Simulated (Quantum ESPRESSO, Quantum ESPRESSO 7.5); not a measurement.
# 1T-BiTeBr, 1 layer against a metal electrode: a series in the charge of the slab

What law, if any, do the results for 1T-BiTeBr, 1 layer against a metal electrode follow against the charge of the slab?

Method: plane-wave DFT, PBE, GBRV ultrasoft pseudopotentials (geometry by pw.x at PBE-D3(BJ), GBRV ultrasoft), in Quantum ESPRESSO 7.5.

## Step 1: The starting structure

The cell holds 3 atoms: 1 Br, 1 Bi and 1 Te. Cell: a = 4.296 Å, b = 4.296 Å, c = 19.111 Å, α = 90.0°, β = 90.0°, γ = 120.0°. It derives from BiTeBr. Vacuum lies along c.

Set-up: The slab is relaxed neutral under PBE-D3(BJ), then held. ESM with bc3: vacuum below and a metal electrode about 6 Å above the top atoms. Fermi-Dirac smearing of 0.004 Ry and a dense mesh. Charges are set per cell from the starting area.

Members 2, 3, 4.5, 6, 7 and 8 took the same steps and show in the table alone.

This sheet is a model structure: its symmetry is held, and its stability is not tested here.

## Step 2: Relaxing cell and ions of the reference

What the set-up leaves free in this member is relaxed.

ref.relax.in reads:

```
&control
  prefix = 'ref.relax'
  outdir = './out'
  pseudo_dir = './pseudo'
  nstep = 80
  forc_conv_thr = 0.0004
  calculation = 'vc-relax'
  etot_conv_thr = 1e-06
/
&system
  ibrav = 0
  nat = 3
  ntyp = 3
  ecutwfc = 50
  ecutrho = 250
  vdw_corr = 'grimme-d3'
  dftd3_version = 4
  occupations = 'smearing'
  smearing = 'fd'
  degauss = 0.004
/
&electrons
  conv_thr = 1e-09
  mixing_beta = 0.4
  electron_maxstep = 120
  mixing_mode = 'plain'
/
&ions
/
&cell
  cell_dofree = '2Dxy'
  press_conv_thr = 0.3
/
ATOMIC_SPECIES
  Br  79.9040  br_pbe_v1.4.uspp.F.UPF
  Bi  208.9804  bi_pbe_v1.uspp.F.UPF
  Te  127.6000  te_pbe_v1.uspp.F.UPF
CELL_PARAMETERS angstrom
  4.29650000000000 0.00000000000000 0.00000000000000
  -2.14825000000000 3.72087814735984 0.00000000000000
  0.00000000000000 0.00000000000000 19.11082310012416
ATOMIC_POSITIONS crystal
  Br  0.666666666700 0.333333333300 0.418610959773
  Bi  0.000000000000 0.000000000000 0.495223345041
  Te  0.333333333300 0.666666666700 0.581389040227
K_POINTS automatic
  6 6 1 0 0 0
```

The run is started by

```sh
> OMP_NUM_THREADS=1 mpirun -n 4 pw.x -nk 2 -in ref.relax.in > ref.relax.out
```

Log:

```text
Program PWSCF v.7.5 starts
[citation notice left out]

     Parallel version (MPI & OpenMP), running on       4 processor cores
     Number of MPI processes:                 4
     Threads/MPI process:                     1

     MPI processes distributed on     1 nodes
[...]
Current dimensions of program PWSCF are:
     Max number of different atomic species (ntypx) = 10
     Max number of k-points (npk) =  40000
     Max angular momentum in pseudopotentials (lmaxx) =  4
     Message from routine setup:
     using ibrav=0 with symmetry is DISCOURAGED, use correct ibrav instead

     K-points division:     npool     =       2
     R & G space division:  proc/nbgrp/npool/nimage =       2
     Subspace diagonalization in iterative solution of the eigenvalue problem:
     a serial algorithm will be used

     Parallelization info
     --------------------
     sticks:   dense  smooth     PW     G-vecs:    dense   smooth      PW
     Min         571     456    126                68840    49258    7564
     Max         576     457    127                68843    49269    7583
     Sum        1147     913    253               137683    98527   15147

     Using Slab Decomposition

     bravais-lattice index     =            0
     lattice parameter (alat)  =       8.1192  a.u.
     unit-cell volume          =    2061.7512 (a.u.)^3
     number of atoms/cell      =            3
     number of atomic types    =            3
     number of electrons       =        28.00
     number of Kohn-Sham states=           18
     kinetic-energy cutoff     =      50.0000  Ry
     charge density cutoff     =     250.0000  Ry
     scf convergence threshold =      1.0E-09
     mixing beta               =       0.4000
     number of iterations used =            8  plain     mixing
     energy convergence thresh.=      1.0E-06
     force convergence thresh. =      4.0E-04
     press convergence thresh. =      3.0E-01
     Exchange-correlation= SLA  PW   PBE  PBE
                           (   1   4   3   4   0   0   0)
     nstep                     =           80

     celldm(1)=   8.119208  celldm(2)=   0.000000  celldm(3)=   0.000000
     celldm(4)=   0.000000  celldm(5)=   0.000000  celldm(6)=   0.000000

     crystal axes: (cart. coord. in units of alat)
               a(1) = (   1.000000   0.000000   0.000000 )
               a(2) = (  -0.500000   0.866025   0.000000 )
               a(3) = (   0.000000   0.000000   4.447998 )

     reciprocal axes: (cart. coord. in units 2 pi/alat)
               b(1) = (  1.000000  0.577350 -0.000000 )
               b(2) = (  0.000000  1.154701  0.000000 )
               b(3) = (  0.000000 -0.000000  0.224820 )

     PseudoPot. # 1 for Br read from file:
     ./pseudo/br_pbe_v1.4.uspp.F.UPF
     Pseudo is Ultrasoft + core correction, Zval =  7.0
     Generated by new atomic code, or converted to UPF format
     Using radial grid of  879 points,  6 beta functions with:
                l(1) =   0
                l(2) =   0
                l(3) =   1
                l(4) =   1
                l(5) =   2
                l(6) =   2
     Q(r) pseudized with  8 coefficients,  rinner =    1.100   1.100   1.100
                                                       1.100   1.100

     PseudoPot. # 2 for Bi read from file:
     ./pseudo/bi_pbe_v1.uspp.F.UPF
     Pseudo is Ultrasoft + core correction, Zval = 15.0
     Generated by new atomic code, or converted to UPF format
     Using radial grid of  899 points,  6 beta functions with:
                l(1) =   0
                l(2) =   0
                l(3) =   1
                l(4) =   1
                l(5) =   2
                l(6) =   2
     Q(r) pseudized with  6 coefficients,  rinner =    1.000   1.000   1.000
                                                       1.000   1.000

     PseudoPot. # 3 for Te read from file:
     ./pseudo/te_pbe_v1.uspp.F.UPF
     Pseudo is Ultrasoft + core correction, Zval =  6.0
     Generated by new atomic code, or converted to UPF format
     Using radial grid of  891 points,  5 beta functions with:
                l(1) =   0
                l(2) =   0
                l(3) =   1
                l(4) =   1
                l(5) =   2
     Q(r) pseudized with  6 coefficients,  rinner =    1.800   1.800   1.800
                                                       1.800   1.800

     atomic species   valence    mass     pseudopotential
     Br                7.00    79.90400     Br( 1.00)
     Bi               15.00   208.98040     Bi( 1.00)
     Te                6.00   127.60000     Te( 1.00)

      6 Sym. Ops. (no inversion) found

   Cartesian axes

     site n.     atom                  positions (alat units)
         1        Br     tau(   1) = (   0.5000000   0.2886751   1.8619807  )
         2        Bi     tau(   2) = (   0.0000000   0.0000000   2.2027524  )
         3        Te     tau(   3) = (  -0.0000000   0.5773503   2.5860172  )

     --------------------------------------------
     DFT-D3 Dispersion Correction (3-body terms):
     --------------------------------------------
       Reference C6 values for interpolation:

         atom   Coordination number   C6
         Br         0.000           334.26
         Br         0.997           338.48
         Te         0.000           851.07
         Te         0.981           850.20
         Te         1.964           837.16
         Bi         0.000          1235.06
         Bi         0.982          1188.09
         Bi         1.966          1132.10
         Bi         2.950          1067.76

       Values used:

         atom   Coordination number  R0_AB[au]  C6      C8
         Br         2.955            3.181    338.47  21401.43
         Bi         6.049            3.890   1067.76 147315.96
         Te         3.046            3.676    837.16  84978.06

         Molecular C6 ( Ry / a.u.^6 ) =      6384.53

     number of k points=     7  Fermi-Dirac smearing, width (Ry)=  0.0040
                       cart. coord. in units 2pi/alat
        k(    1) = (   0.0000000   0.0000000   0.0000000), wk =   0.0555556
        k(    2) = (   0.0000000   0.1924501   0.0000000), wk =   0.3333333
        k(    3) = (   0.0000000   0.3849002   0.0000000), wk =   0.3333333
        k(    4) = (   0.0000000  -0.5773503   0.0000000), wk =   0.1666667
        k(    5) = (   0.1666667   0.2886751   0.0000000), wk =   0.3333333
        k(    6) = (   0.1666667   0.4811252   0.0000000), wk =   0.6666667
        k(    7) = (   0.3333333   0.5773503   0.0000000), wk =   0.1111111

[...]
new trust radius        =       0.1561742784 bohr
[...]
!    total energy              =    -258.78183320 Ry
[...]
Total force =     0.009032     Total SCF correction =     0.000028
[...]
number of bfgs steps    =   4
[...]
new trust radius        =       0.0402774611 bohr
[...]
!    total energy              =    -258.78208299 Ry
[...]
Total force =     0.003828     Total SCF correction =     0.000007
[...]
number of bfgs steps    =   5
[...]
new trust radius        =       0.0156850746 bohr
[...]
!    total energy              =    -258.78217742 Ry
[...]
Total force =     0.002208     Total SCF correction =     0.000023
[...]
number of bfgs steps    =   6
[...]
new trust radius        =       0.0172535821 bohr
[...]
!    total energy              =    -258.78232655 Ry
[...]
Total force =     0.000884     Total SCF correction =     0.000007
[...]
number of bfgs steps    =   7
[...]
new trust radius        =       0.0258803731 bohr
[...]
!    total energy              =    -258.78259558 Ry
[...]
Total force =     0.001800     Total SCF correction =     0.000004
[...]
number of bfgs steps    =   8
[...]
new trust radius        =       0.0388205597 bohr
[...]
!    total energy              =    -258.78290765 Ry
[...]
Total force =     0.003510     Total SCF correction =     0.000006
[...]
number of bfgs steps    =   9
[...]
new trust radius        =       0.0582308395 bohr
[...]
!    total energy              =    -258.78322801 Ry
[...]
Total force =     0.004711     Total SCF correction =     0.000010
[...]
number of bfgs steps    =  10
[...]
new trust radius        =       0.0577093944 bohr
[...]
!    total energy              =    -258.78339320 Ry
[...]
Total force =     0.004087     Total SCF correction =     0.000017
[...]
number of bfgs steps    =  11
[...]
new trust radius        =       0.0082002273 bohr
[...]
!    total energy              =    -258.78342621 Ry
[...]
Total force =     0.002482     Total SCF correction =     0.000017
[...]
number of bfgs steps    =  12
[...]
new trust radius        =       0.0098933256 bohr
[...]
!    total energy              =    -258.78343856 Ry
[...]
Total force =     0.000791     Total SCF correction =     0.000005
[...]
number of bfgs steps    =  13
[...]
new trust radius        =       0.0017759889 bohr
[...]
Self-consistent Calculation

     iteration #  1     ecut=    50.00 Ry     beta= 0.40
     Davidson diagonalization with overlap
     ethr =  1.00E-06,  avg # of iterations =  2.0

     Threshold (ethr) on eigenvalues was too large:
     Diagonalizing with lowered threshold

     Davidson diagonalization with overlap
     ethr =  2.31E-09,  avg # of iterations =  4.9

     negative rho (up, down):  4.401E-02 0.000E+00

     total cpu time spent up to now is      235.4 secs

     total energy              =    -258.78343929 Ry
     estimated scf accuracy    <       0.00000013 Ry

[...]
iteration #  7     ecut=    50.00 Ry     beta= 0.40
[...]
negative rho (up, down):  4.401E-02 0.000E+00

[...]
End of self-consistent calculation

          k = 0.0000 0.0000 0.0000 ( 12207 PWs)   bands (ev):

   -24.5971 -24.5971 -24.5867 -24.5803 -24.5803 -16.3546 -13.8754 -10.2202
    -3.9881  -3.7424  -3.7424  -2.6371  -2.3966  -2.3966  -0.5116   0.4174
     0.4174   3.0067

          k = 0.0000 0.1936 0.0000 ( 12276 PWs)   bands (ev):

   -24.5988 -24.5925 -24.5842 -24.5832 -24.5809 -16.2620 -13.6911 -10.3895
    -4.5951  -4.0940  -3.9877  -3.3200  -2.6007  -2.2739  -0.0169   0.7868
     0.8889   3.3250

          k = 0.0000 0.3871 0.0000 ( 12324 PWs)   bands (ev):

   -24.6039 -24.5888 -24.5845 -24.5808 -24.5777 -16.0665 -13.1864 -10.9338
    -5.6337  -4.6332  -4.4178  -3.3987  -2.8834  -2.8074   0.2223   1.2000
     1.4403   3.3986

          k =-0.0000-0.5807 0.0000 ( 12362 PWs)   bands (ev):

   -24.6070 -24.5909 -24.5838 -24.5775 -24.5745 -15.9629 -12.7477 -11.4306
    -6.0325  -4.7636  -4.6076  -3.4988  -3.0436  -2.9955   0.3408   1.2925
     1.3258   3.1221

          k = 0.1676 0.2903 0.0000 ( 12287 PWs)   bands (ev):

   -24.6000 -24.5891 -24.5867 -24.5824 -24.5785 -16.1173 -13.3395 -10.7552
    -5.1128  -5.0116  -4.1915  -3.3991  -3.1297  -2.3363   0.5941   0.7939
     1.4649   3.6915

          k = 0.1676 0.4839 0.0000 ( 12315 PWs)   bands (ev):

   -24.6021 -24.5888 -24.5868 -24.5811 -24.5750 -15.9654 -12.7553 -11.3990
    -5.7929  -5.1673  -4.7359  -3.5588  -3.1997  -2.6726   0.7964   1.1305
     1.5459   3.7078

[...]
the Fermi energy is    -1.3358 ev

!    total energy              =    -258.78343934 Ry
     estimated scf accuracy    <          2.9E-12 Ry
     smearing contrib. (-TS)   =      -0.00000000 Ry
     internal energy E=F+TS    =    -258.78343934 Ry

     The total energy is F=E-TS. E is the sum of the following terms:
     one-electron contribution =    -661.58957879 Ry
     hartree contribution      =     336.64624934 Ry
     xc contribution           =    -105.14670499 Ry
     ewald contribution        =     171.36109443 Ry
     DFT-D3 Dispersion         =      -0.05449933 Ry

     convergence has been achieved in   7 iterations

     negative rho (up, down):  4.401E-02 0.000E+00

     Forces acting on atoms (cartesian axes, Ry/au):

     atom    1 type  1   force =     0.00000000    0.00000000   -0.00019703
     atom    2 type  2   force =     0.00000000    0.00000000    0.00032107
     atom    3 type  3   force =    -0.00000000   -0.00000000   -0.00012404

     Total force =     0.000397     Total SCF correction =     0.000005

     Computing stress (Cartesian axis) and pressure

     negative rho (up, down):  4.401E-02 0.000E+00
          total   stress  (Ry/bohr**3)                   (kbar)     P=       -0.00
   0.00000007   0.00000000   0.00000000            0.01        0.00        0.00
   0.00000000   0.00000007   0.00000000            0.00        0.01        0.00
   0.00000000   0.00000000  -0.00000017            0.00        0.00       -0.02

     Energy error            =      7.8E-07 Ry
     Gradient error          =      3.2E-04 Ry/Bohr
     Cell gradient error     =      1.1E-02 kbar

     bfgs converged in  15 scf cycles and  14 bfgs steps
     (criteria: energy <  1.0E-06 Ry, force <  4.0E-04 Ry/Bohr, cell <  3.0E-01 kbar)

     End of BFGS Geometry Optimization

     Final enthalpy           =    -258.7834393427 Ry

     File ./out/ref.relax.bfgs deleted, as requested
Begin final coordinates
     new unit-cell volume =   2038.38210 a.u.^3 (   302.05706 Ang^3 )
     density =      2.28960 g/cm^3

CELL_PARAMETERS (angstrom)
   4.272081074  -0.000000000   0.000000000
  -2.136040537   3.699730737   0.000000000
   0.000000000   0.000000000  19.110823100

ATOMIC_POSITIONS (crystal)
Br               0.6666666667        0.3333333333        0.4033783310
Bi               0.0000000000        0.0000000000        0.4995860385
Te               0.3333333333        0.6666666667        0.5922589755
End
```

The job ended after 4.6 min (4 MPI ranks of Arm Neoverse V1, shared host; peak memory 0.8 GiB).

The steps of the relaxation:

```tsv
step	energy less that of the first step (eV)	largest force (eV/Å)	volume (Å³)
1	0.0000	1.6224	305.52
2	-0.0930	1.3510	307.32
3	-0.1744	1.0712	309.16
4	-0.2599	0.6847	311.72
5	-0.3172	0.1713	315.15
6	-0.3206	0.0771	315.62
7	-0.3219	0.0464	315.36
8	-0.3239	0.0177	314.60
9	-0.3275	0.0346	312.84
10	-0.3318	0.0702	310.20
11	-0.3362	0.0984	306.26
12	-0.3384	0.0848	302.39
13	-0.3388	0.0489	301.84
14	-0.3390	0.0166	301.94
15	-0.3390	0.0083	302.06
16	-0.3390	0.0085	302.06
```

```tsv
cell as run	before	after	change
a (Å)	4.296	4.272	-0.6 %
b (Å)	4.296	4.272	-0.6 %
```

The atoms that moved most (Å, along periodic axes as changes of fractional coordinates times the final cell, across vacuum about the mean position):

```tsv
atom	dx	dy	dz	length
Br1	0.000	0.000	-0.291	0.291
Te3	0.000	0.000	0.208	0.208
Bi2	0.000	0.000	0.083	0.083
```

Final coordinates:

```cif
data_structure
_symmetry_space_group_name_H-M 'P 1'
_symmetry_Int_Tables_number 1
_cell_length_a 4.2721
_cell_length_b 4.2721
_cell_length_c 19.1108
_cell_angle_alpha 90.000
_cell_angle_beta 90.000
_cell_angle_gamma 120.000
_cell_volume 302.06
loop_
_atom_site_label
_atom_site_type_symbol
_atom_site_fract_x
_atom_site_fract_y
_atom_site_fract_z
_atom_site_occupancy
Br1 Br 0.66667 0.33333 0.40338 1
Bi2 Bi 0.00000 0.00000 0.49959 1
Te3 Te 0.33333 0.66667 0.59226 1
```

 The last row is no step: it is a fresh SCF in the final cell with a new plane-wave basis, -0 meV from the row before.

This step gave:

```
free energy  : -3520.9281 eV
Fermi energy : -1.336 eV
```

[end of part 1 of 3]

[Logs are printed without paths, hosts, clocks, repeated set-up lines and the standing remarks that a program may print on its own settings, such as how far it seeks lower states.]

[Hosts, paths, dates, database ids (printed as entryN), source tags and the programs' standing remarks are cut or masked in the printed files.]

[Maps of the electrostatic potential energy from the unnamed code leave out the sawtooth potential of an applied field or a dipole correction, so their vacuum need not be flat; planar profiles and work functions include it.]
